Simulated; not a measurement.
# From PBE to G0W0: SnTe (puckered layers in the stacking of the orthorhombic crystal), part 2 of 3

How far does one-shot GW move the PBE gap of SnTe (puckered layers in the stacking of the orthorhombic crystal)?

PBE, then G0W0 on it, plane waves, PAW. Known limits of the many-body steps: finite bands, screening cutoff and k mesh; no spin-orbit coupling in G0W0; screening cutoff under 40 eV in some runs.

So far. Step 2 (Relaxation): The program's warnings for this run: band table not solved further.

## Step 3: Bands along the symmetry lines

Levels along a band path and on the mesh show where this functional puts the band edges.

This step: DFT, PBE, plane waves, PAW; PAW set soft_1.

The cell differs from the one that the last finished run ended in (c 57.400 → 53.500 Å).

Contents of input.yaml:

```yaml
crystal:
  lattice:
    - [4.6516617179, 0.0, 0.0]
    - [0.0, 4.5012609726, 0.0]
    - [0.0, 0.0, 53.5]
  atoms:
    - { symbol: Sn, position: [0.0794485047, 0.25, 0.3586322393] }
    - { symbol: Sn, position: [0.5790509245, 0.75, 0.4145226432] }
    - { symbol: Te, position: [0.5205384557, 0.75, 0.359492056] }
    - { symbol: Te, position: [0.0186134616, 0.25, 0.4131505321] }
    - { symbol: Sn, position: [0.9240220555, 0.75, 0.5292745012] }
    - { symbol: Sn, position: [0.4240220555, 0.25, 0.4707254988] }
    - { symbol: Te, position: [0.488326598, 0.25, 0.525615315] }
    - { symbol: Te, position: [0.988326598, 0.75, 0.474384685] }
    - { symbol: Sn, position: [0.0790509245, 0.25, 0.5854773568] }
    - { symbol: Sn, position: [0.5794485047, 0.75, 0.6413677607] }
    - { symbol: Te, position: [0.5186134616, 0.75, 0.5868494679] }
    - { symbol: Te, position: [0.0205384557, 0.25, 0.640507944] }
  periodic: [true, true, false]
kpoints:
  mp_grid: { grid: [4, 4, 1] }
  band_path:
    path: [[0, 0, 0], [0.5, 0, 0], [0.5, 0.5, 0], [0, 0.5, 0], [0, 0, 0]]
    npoints: 10
hamiltonian:
  xc: pbe
  pseudopotentials: { kind: paw, paw: { folder: soft_1 } }
scf:
  occupations: { method: fermi_dirac, width: 0.02 }
  n_extra_bands: 8
output:
  eigenvalues: true
  forces: true
  stress: true
  write_density: true
  write_potential: true
  elf: true
  volumetric_format: npy
```

On the command line:

```bash
$ dft run input.yaml --threads 3 --pin off --max-ram 92160MiB --backend cuda --events-out ev --progress --plain --runs-dir out --devices 1 --max-vram 13GiB
```

Numbers of over 12 decimals in the logs are rounded to 6 here.

The log of the run:

```text
[...]
GPUs: using 1 of 1 available (devices: 1).
[...]
GPU FFT provider: cuFFT
GPU libraries: cuBLAS 13.8.2, cuFFT 12.4.0, cuSOLVER 12.3.4
Crystal: 12 atoms, lattice volume = 1120.201 Å³
Basis set: ecut = 420 eV, 21915 PW (Γ), exchange–correlation on 64×64×720 points (8 copies of the dense FFT grid, shifted against one another)
Bands: 98, of which v1, the nominal top of the filled ones, is band 90 counted from 1 (89 counted from 0)
Symmetry: 4 space group operations
[...]
k-points: 9 of 16 (time reversal used)
[...]
GPU buffer pool allocated for 368640 grid points (all kernels)
[...]
SCF iter  10: F=-78029.021935 eV  HF=-78029.021935 eV  |F-HF|=3.03e-8  |Δ(HF+E_count)|=   3.41e-9  Δρ=1.25e-6  dr2=5.40e-8  ethr=5.56e-11  ⟨swp⟩=26.1  Hψ=10782  notcnv=0
SCF 1 converged in 10 iterations: F = -78029.021935 eV  dr2 = 5.40e-8
[...]
NSCF: frozen V_eff on 41 k-points
SCF converged after 10 iterations
Free energy (F): -78029.021935 eV
[...]
Internal energy: -78029.021935 eV  (E = F + TS)
E sigma→0 (E₀):  -78029.021935 eV
Fermi energy:    -4.036643 eV
[...]
--- Forces (eV/Å), atoms counted from 1 ---
  atom   1  Sn    -0.01337477     0.00000000     0.02630028
  atom   2  Sn     0.00411569     0.00000000    -0.04511457
  atom   3  Te     0.00853631     0.00000000    -0.07350693
  atom   4  Te     0.00090932     0.00000000    -0.11297019
  atom   5  Sn    -0.00594612     0.00000000     0.00812423
  atom   6  Sn    -0.00594612     0.00000000    -0.00812423
  atom   7  Te     0.00575679     0.00000000    -0.01733004
  atom   8  Te     0.00575679     0.00000000     0.01733004
  atom   9  Sn     0.00411569     0.00000000     0.04511457
  atom  10  Sn    -0.01337477     0.00000000    -0.02630028
  atom  11  Te     0.00090932     0.00000000     0.11297019
  atom  12  Te     0.00853631     0.00000000     0.07350693
  max |Σ_I F_I| component: 5.53e-6 eV/Å
--- 2D stress c σ (N/m, compression-positive) ---
        1.356060       0.000000       0.000000
        0.000000       1.808478       0.000000
        0.000000       0.000000       0.000000
  P = ½ c Tr σ = 1.5823 N/m
--- Band table (eV; the first three rows and the last of 9) ---
  k-point 0: bands = [... 86 lower, -5.6627, -4.9905, -4.7490, -4.7124, -3.5609, -2.5998, -1.8042 (-1.8042°), -1.6973 (-1.6973°), ... 4 higher]
  k-point 1: bands = [... 86 lower, -5.0980, -5.0373, -4.8076, -4.7516, -3.3576, -2.9703, -2.5665, -2.4847, ... 4 higher]
  k-point 2: bands = [... 86 lower, -5.0235, -5.0235, -4.7687, -4.7687, -3.3337, -3.3337, -3.1301, -3.1301, ... 4 higher]
  k-point 8: bands = [... 86 lower, -5.7837, -5.7837, -5.6696, -5.6696, -1.9430, -1.9430, -1.8799, -1.8799, ... 4 higher]
  ° read free of the cell's end (the report's vacuum.weakly_bound_levels)
```

The job ended after 20 s (1 × NVIDIA H100 80GB HBM3 (shared by 6 runs) with 3 threads of AMD EPYC 7R13 (Zen 3), shared host; peak memory 1.6 GiB).

Numbers from this step:

```yaml
filled_bands: 90
gap: 0.4832 eV
valence_top_at: k = (0.400, 0.000, 0.000)
conduction_bottom_at: k = (0.150, 0.000, 0.000)
least_direct_gap: 0.5250 eV
cell_height: 53.5 Å
thickness_between_outer_atoms: 15.13 Å
ionisation_potential_top_face: 4.101 eV
electron_affinity_top_face: 3.618 eV
```

Over mesh and path the gap is 0.483 eV, from k = (0.400, 0.000, 0.000) to k = (0.150, 0.000, 0.000). The least direct gap found is 0.525 eV, at k = (0.400, 0.000, 0.000). On the 4×4×1 mesh alone the same run gives 0.957 eV, so that mesh misses an edge of PBE: 0.957 − 0.483 = +0.474 eV.

Electronic bands along the path, in eV, zero at the top of the highest nominally filled band:

| point | band 87 | band 88 | band 89 | band 90 | band 91 | band 92 | band 93 | band 94 |
| --- | --- | --- | --- | --- | --- | --- | --- | --- |
| Γ | -1.56 | -0.89 | -0.65 | -0.61 | 0.54 | 1.50 | 2.30 | 2.40 |
| halfway | -1.02 | -0.89 | -0.58 | -0.54 | 0.57 | 1.37 | 1.55 | 1.65 |
| X | -0.53 | -0.53 | -0.42 | -0.42 | 0.73 | 0.73 | 0.77 | 0.77 |
| halfway | -1.52 | -1.52 | -1.18 | -1.18 | 1.55 | 1.55 | 2.23 | 2.23 |
| S | -1.68 | -1.68 | -1.57 | -1.57 | 2.16 | 2.16 | 2.22 | 2.22 |
| halfway | -1.59 | -1.59 | -1.28 | -1.28 | 1.59 | 1.59 | 2.21 | 2.21 |
| Y | -0.92 | -0.92 | -0.67 | -0.67 | 0.77 | 0.77 | 0.97 | 0.97 |
| halfway | -1.00 | -0.94 | -0.71 | -0.65 | 0.74 | 1.13 | 1.53 | 1.62 |
| Γ | -1.56 | -0.89 | -0.65 | -0.61 | 0.54 | 1.50 | 2.30 | 2.40 |

ELF in the ca plane at fractional y = 0.250, with atoms of Sn and Te within 0.2 Å of it. It is the smooth field of the valence electrons, not physical close to the nuclei.

Ten even steps from '0' (0.00) to '9' (0.72), each cell a mean:
```
00000000000000025997532345874112686100000000
00000000000000002578655444686556784100100001
00000000000000000134554322368888851113321113
00000000000000000001111100135666411366554336
00000000000000000000000000001221102665444468
00000000000000000000011100000000014752013469
00000000000000000001122210001111114641001369
00000000000000000023333321135666423541002358
00000000000000001355443333478889852344233346
00000000000000014776411234787656884233333223
00000000000000036986300034885213696212222100
00000000000000137996300135873001587201111000
```
Columns run along c (16.0 Å, from fractional 0.21 to 0.51 of the cell), rows up along a (4.7 Å). Atoms in or near the plane, at fractional coordinates: Sn at (0.36, 0.08), Te at (0.41, 0.02), Sn at (0.47, 0.42).

Electrostatic potential energy in the ca plane at fractional y = 0.250, with atoms of Sn and Te within 0.2 Å of it. With pseudopotentials it is smooth inside the atoms' cores, unlike the true potential.

Values in eV, 7 rows by 16 columns, each cell a mean:
```
  0   0   0   0   0   0  -2 -18 -23  -6 -24 -24  -4  -1  -1   0
  0   0   0   0   0   0  -1  -3  -4  -2  -8  -9  -1  -2  -3  -1
  0   0   0   0   0   0   0  -1  -1   0  -1  -1  -2 -14 -19  -5
  0   0   0   0   0   0   0  -1  -1  -1  -1  -1  -3 -21 -18 -10
  0   0   0   0   0   0  -1  -7 -10  -2  -3  -3  -3 -22 -22  -8
  0   0   0   0   0   0  -3 -22 -24  -7 -20 -21  -3 -10 -14  -3
  0   0   0   0   0   0  -3 -20 -15 -11 -20 -19  -5  -2  -2  -1
```
Columns run along c (16.0 Å, from fractional 0.21 to 0.51 of the cell; values clipped at the 3rd and 97th percentile), rows up along a (4.7 Å). Atoms in or near the plane, at fractional coordinates: Sn at (0.36, 0.08), Te at (0.41, 0.02), Sn at (0.47, 0.42).

## Step 4: The quasiparticle correction

G0W0 replaces the xc potential by a self-energy built once from the orbitals of the start. Levels are corrected in the window of bands that the input names, at points of the mesh.

This step: G0W0 on PBE, plane waves, PAW; PAW set soft_1.

Changes to input.yaml since step 3:

```diff
@@ -21,5 +21,2 @@
   mp_grid: { grid: [4, 4, 1] }
-  band_path:
-    path: [[0, 0, 0], [0.5, 0, 0], [0.5, 0.5, 0], [0, 0.5, 0], [0, 0, 0]]
-    npoints: 10
 hamiltonian:
@@ -28,11 +25,9 @@
 scf:
-  occupations: { method: fermi_dirac, width: 0.02 }
-  n_extra_bands: 8
-output:
-  eigenvalues: true
-  forces: true
-  stress: true
-  write_density: true
-  write_potential: true
-  elf: true
-  volumetric_format: npy
+  occupations: { method: fixed }
+  convergence: { dr2_threshold: 1.0e-10 }
+gw:
+  n_empty_bands: 1489
+  ecut_chi: 70.0
+  qp_bands: [v4, c4]
+  qp_kpoints: band_edges
+  screening: { model: contour_deformation }
```

The log of the run:

```text
GPUs: using 1 of 1 available (devices: 1).
[...]
GPU FFT provider: cuFFT
GPU libraries: cuBLAS 13.8.2, cuFFT 12.4.0, cuSOLVER 12.3.4
Crystal: 12 atoms, lattice volume = 1120.201 Å³
Basis set: ecut = 420 eV, 21915 PW (Γ)
Bands: 108, of which v1, the nominal top of the filled ones, is band 90 counted from 1 (89 counted from 0)
Symmetry: 4 space group operations
[...]
k-points: 9 of 16 (time reversal used)
[...]
GPU buffer pool allocated for 368640 grid points (all kernels)
[...]
SCF iter  14: F=-78029.021945 eV  HF=-78029.021945 eV  |F-HF|=2.33e-10  |Δ(HF+E_count)|=  3.49e-10  Δρ=2.22e-8  dr2=5.53e-11  ethr=1.00e-12  ⟨swp⟩=23.8  Hψ=6546  notcnv=0
SCF 1 converged in 14 iterations: F = -78029.021945 eV  dr2 = 5.53e-11
[...]
the band table was solved once the SCF had ended and its energy, with any forces and stress, was formed, with the checks that follow a solve (5055 applications of the Hamiltonian). They found nothing against the state; the energy, forces and stress were not computed again (output.eigenvalues in the input reference)
WARN: concurrent solve slots capped 3 → 1 for the device: at 3 slots the entry is reckoned to put 35.6 GiB on a device that reports 58.5 GiB free (of which the cap on the GPU budget leaves the run 13.0 GiB); at 1, which needs least of the counts the run can take, it is still reckoned to put 15.1 GiB there, and the run may then fail, out of device memory, but for a DFPT wavevector's pass or, where it is not made for t [...]
[...]
G₀W₀ screening: q 1/9
[... further progress lines ...]
SCF converged after 14 iterations
Free energy (F): -78029.021945 eV
[...]
Internal energy: -78029.021945 eV  (E = F + TS)
E sigma→0 (E₀):  -78029.021945 eV
Fermi energy:    -4.518111 eV
[...]
--- Band table (eV; the first three rows and the last of 9) ---
  k-point 0: bands = [... 86 lower, -5.6626, -4.9903, -4.7489, -4.7123, -3.5608, -2.5996, -1.8041 (-1.8041°), -1.6972 (-1.6972°), ... 14 higher]
  k-point 1: bands = [... 86 lower, -5.0979, -5.0372, -4.8075, -4.7515, -3.3575, -2.9702, -2.5664, -2.4845, ... 14 higher]
  k-point 2: bands = [... 86 lower, -5.0234, -5.0234, -4.7686, -4.7686, -3.3336, -3.3336, -3.1300, -3.1300, ... 14 higher]
  k-point 8: bands = [... 86 lower, -5.7836, -5.7836, -5.6695, -5.6695, -1.9428, -1.9428, -1.8797, -1.8797, ... 14 higher]
  ° read free of the cell's end (the report's vacuum.weakly_bound_levels)
  °? not known for the slab's own: over its row's bound_up_to_ev there, or no deeper under its free states than its continued_xc_part_ev in size
--- G₀W₀: contour deformation, 7 samples at zero and on the imaginary axis and 1 off it, 16 q-points, 1489 empty bands' worth ---
  eigenvalues of the whole cell's RPA ε∞ on this k-mesh (on a slab, of 1 + 4πα/V) = 1.3200, 8.9398, 9.0432; static W/v taken at q = 0 is 0.216810
  bands read: the sum over 1579 bands ends inside a degenerate multiplet in 5 slots, whose members it reads at an even weight; the widest, k=2: bands 1579 to 1580 (counted from 1) at 1/2 each
  gw.qp_kpoints: band_edges: 6 of 9 stored k-points solved, in 1 pass; an edge of the gap read off the rows below is read off those points alone
    valence top: of the k-points left out ik 7 came nearest to being solved in a further pass, in band 90 (counted from 1, as in the quasiparticle table): it holds the edge there only if its correction is more favourable than any solved in that band by at least 0.761 eV; those differ by 0.106 eV
    conduction bottom: of the k-points left out ik 7 came nearest to being solved in a further pass, in band 91 (counted from 1, as in the quasiparticle table): it holds the edge there only if its correction is more favourable than any solved in that band by at least 1.007 eV; those differ by 0.108 eV
    ik  band        ε_KS         Σx   Σc(E_QP)       V_xc       Z   E_QP_lin       E_QP  E_QP is
     0    87     -5.6626   -15.2140     1.5642   -13.3665  0.7095    -5.9491    -5.9458  root
     0    88     -4.9903   -14.5496     1.0855   -13.2176  0.7169    -5.2391    -5.2369  root
     0    89     -4.7489   -15.0797     1.1276   -13.7223  0.7181    -4.9805    -4.9787  root
     0    90     -4.7123   -14.9485     1.1028   -13.5932  0.7240    -4.9668    -4.9647  root
     0    91     -3.5608    -8.1092    -2.9013   -10.9224  0.7389    -3.6487    -3.6490  root
     0    92     -2.5996    -7.1789    -3.3374   -10.5511  0.7272    -2.5653    -2.5648  root
     0    93     -1.8041    -6.6517    -3.7192   -10.3657  0.7363    -1.8093    -1.8093  root
     0    94     -1.6972    -6.6936    -3.7415   -10.4224  0.7394    -1.7099    -1.7099  root
     1    87     -5.0979   -14.6380     1.1363   -13.2165  0.7147    -5.3862    -5.3830  root
     1    88     -5.0372   -14.3036     0.7314   -13.3706  0.7169    -5.2402    -5.2388  root
     1    89     -4.8075   -14.8743     0.8844   -13.7640  0.7247    -5.0349    -5.0333  root
     1    90     -4.7515   -14.8386     0.8535   -13.7848  0.7247    -4.9530    -4.9517  root
     1    91     -3.3575    -7.9199    -3.0638   -10.9266  0.7390    -3.4146    -3.4147  root
     1    92     -2.9702    -8.4663    -3.1839   -11.7104  0.7389    -2.9098    -2.9099  root
     1    93     -2.5664    -8.3673    -3.3991   -11.8760  0.7292    -2.4564    -2.4568  root
     1    94     -2.4845    -8.4445    -3.4701   -12.0384  0.7269    -2.3605    -2.3607  root
     2    87     -5.0234   -13.7469     0.6082   -12.8915  0.7253    -5.2726    -5.2706  root
     2    88     -5.0234   -13.7469     0.6082   -12.8915  0.7253    -5.2726    -5.2706  root
     2    89     -4.7686   -13.8752     0.5650   -13.0817  0.7205    -4.9988    -4.9970  root
     2    90     -4.7686   -13.8752     0.5650   -13.0817  0.7205    -4.9988    -4.9970  root
     2    91     -3.3336    -8.5100    -3.0230   -11.5528  0.7382    -3.3138    -3.3138  root
     2    92     -3.3336    -8.5100    -3.0230   -11.5528  0.7382    -3.3138    -3.3138  root
     2    93     -3.1300    -8.6949    -3.1685   -11.9429  0.7368    -3.0503    -3.0506  root
     2    94     -3.1300    -8.6949    -3.1685   -11.9429  0.7368    -3.0503    -3.0506  root
     3    87     -5.1211   -14.6664     1.1013   -13.2942  0.7162    -5.3947    -5.3919  root
     3    88     -4.9912   -14.4995     0.7661   -13.5201  0.7172    -5.2061    -5.2044  root
     3    89     -4.6803   -14.6359     0.7061   -13.7353  0.7269    -4.8759    -4.8748  root
     3    90     -4.6414   -14.8999     0.8397   -13.8703  0.7238    -4.8324    -4.8313  root
     3    91     -3.5339    -7.8624    -3.0191   -10.8202  0.7409    -3.5951    -3.5952  root
     3    92     -2.7285    -8.7173    -3.2379   -12.0312  0.7345    -2.6523    -2.6524  root
     3    93     -2.5511    -8.3367    -3.4405   -11.8748  0.7290    -2.4531    -2.4535  root
     3    94     -2.4504    -8.1520    -3.3496   -11.5826  0.7294    -2.3691    -2.3693  root
     4    87     -5.3920   -15.1318     1.4155   -13.4437  0.7140    -5.6674    -5.6645  root
     4    88     -4.8542   -14.4042     0.8333   -13.3219  0.7221    -5.1053    -5.1032  root
     4    89     -4.6432   -14.7169     0.8148   -13.6672  0.7206    -4.8799    -4.8781  root
     4    90     -4.6119   -14.8501     0.8114   -13.8077  0.7246    -4.8445    -4.8428  root
     4    91     -3.4408    -8.3584    -3.1141   -11.4872  0.7414    -3.4260    -3.4261  root
     4    92     -3.0818    -8.5124    -3.2115   -11.7992  0.7355    -3.0064    -3.0067  root
     4    93     -2.9470    -8.5293    -3.3059   -11.9493  0.7301    -2.8324    -2.8329  root
     4    94     -2.5125    -8.1395    -3.4912   -11.7315  0.7236    -2.4114    -2.4117  root
     6    87     -4.6330   -13.4867     0.2607   -13.0380  0.7260    -4.8221    -4.8210  root
     6    88     -4.6330   -13.4867     0.2607   -13.0380  0.7260    -4.8221    -4.8210  root
     6    89     -4.5181   -13.3379     0.1706   -13.0203  0.7323    -4.6657    -4.6651  root
     6    90     -4.5181   -13.3379     0.1706   -13.0203  0.7323    -4.6657    -4.6651  root
     6    91     -3.3756    -9.3185    -2.7090   -12.0003  0.7377    -3.4029    -3.4029  root
     6    92     -3.3756    -9.3185    -2.7090   -12.0003  0.7377    -3.4029    -3.4029  root
     6    93     -3.3306    -8.5094    -3.0614   -11.6236  0.7368    -3.2777    -3.2778  root
     6    94     -3.3306    -8.5094    -3.0614   -11.6236  0.7368    -3.2777    -3.2778  root
```

Elapsed: 20 min, on 1 × NVIDIA H100 80GB HBM3 (shared by 6 runs) with 3 threads; peak memory 9.9 GiB.

This step gave:

```
bands summed                                    : 1579
plane waves in the screening matrix             : 1445
q-points in the mesh                            : 16
G0W0 gap over the corrected points              : 1.016 eV
k of the valence top                            : -0.5, 0, 0
k of the conduction bottom                      : 0, 0, 0
starting gap on the mesh                        : 0.9573 eV
Z at the valence top                            : 0.7323
Z at the conduction bottom                      : 0.7389
least direct G0W0 gap over the corrected points : 1.236 eV
```

Over 6 of 9 irreducible mesh points the G0W0 gap is 1.016 eV, from k = (-0.500, 0.000, 0.000) to k = Γ. The PBE gap of this run on the mesh is 0.957 eV. The two states that bound the G0W0 gap lie that far apart at the start, so the correction of the gap is 1.016 − 0.957 = +0.059 eV. The program's warnings for this run: dense eigh gpu declined.

Labels follow the order of the start: v1 is the top filled band, c1 the lowest empty one; levels that stay degenerate share a row, the window can cut a multiplet, doubted levels are not marked in this list, bands outside the window were not corrected, and the list may be a part of the corrected levels. The levels before and after the correction (eV, zero at the valence-band top of each column):

|  | conduction bottom | valence top |
| --- | --- | --- |
| Kohn-Sham | 0.96 | 0.00 |
| G0W0 | 1.02 | 0.00 |

|  | level | occupation | energy (eV) |
| --- | --- | --- | --- |
| Kohn-Sham | Γ v3 | 2 | -0.472 |
| Kohn-Sham | Γ v2 | 2 | -0.231 |
| Kohn-Sham | Γ v1 | 2 | -0.194 |
| Kohn-Sham | Γ c1 | 0 | 0.957 |
| Kohn-Sham | Γ c2 | 0 | 1.919 |
| Kohn-Sham | Γ c3 | 0 | 2.714 |
| Kohn-Sham | (-0.5 0 0) v3 | 2 | -0.115 |
| Kohn-Sham | (-0.5 0 0) v2-v1 | 2 | 0.000 |
| Kohn-Sham | (-0.5 0 0) c1-c2 | 0 | 1.143 |
| Kohn-Sham | (-0.5 0 0) c3 | 0 | 1.187 |
| G0W0 | Γ v3 | 2 | -0.572 |
| G0W0 | Γ v2 | 2 | -0.314 |
| G0W0 | Γ v1 | 2 | -0.300 |
| G0W0 | Γ c1 | 0 | 1.016 |
| G0W0 | Γ c2 | 0 | 2.100 |
| G0W0 | Γ c3 | 0 | 2.856 |
| G0W0 | (-0.5 0 0) v3 | 2 | -0.156 |
| G0W0 | (-0.5 0 0) v2-v1 | 2 | 0.000 |
| G0W0 | (-0.5 0 0) c1-c2 | 0 | 1.262 |
| G0W0 | (-0.5 0 0) c3 | 0 | 1.387 |

The parts of the quasiparticle energy for the two states that bound the G0W0 gap, in eV on the run's own scale (QP = start + Σx + Σc − Vxc, with Σc at the quasiparticle energy):

| edge | k | band | start | Σx | Σc | Vxc | Z | QP |
| --- | --- | --- | --- | --- | --- | --- | --- | --- |
| valence top | (-0.500, 0.000, 0.000) | 89 | −4.518 | −13.338 | 0.171 | −13.020 | 0.732 | −4.665 |
| conduction bottom | Γ | 91 | −3.561 | −8.109 | −2.901 | −10.922 | 0.739 | −3.649 |

[end of part 2 of 3]

[Paths, hosts, dates, memory and timing lines, banners, echoed tables and standing remarks are left out of the program output.]

[Logs are printed without paths, hosts, clocks, repeated set-up lines and the standing remarks that a program may print on its own settings, such as how far it seeks lower states.]

[Runs of the session that timed out or met a known fault of the program may be left out.]

[Cells called generated may have been cut or substituted from an entry of the Crystallography Open Database or the Materials Project.]

[Hosts, paths, dates, database ids (printed as entryN), source tags and the programs' standing remarks are cut or masked in the printed files.]
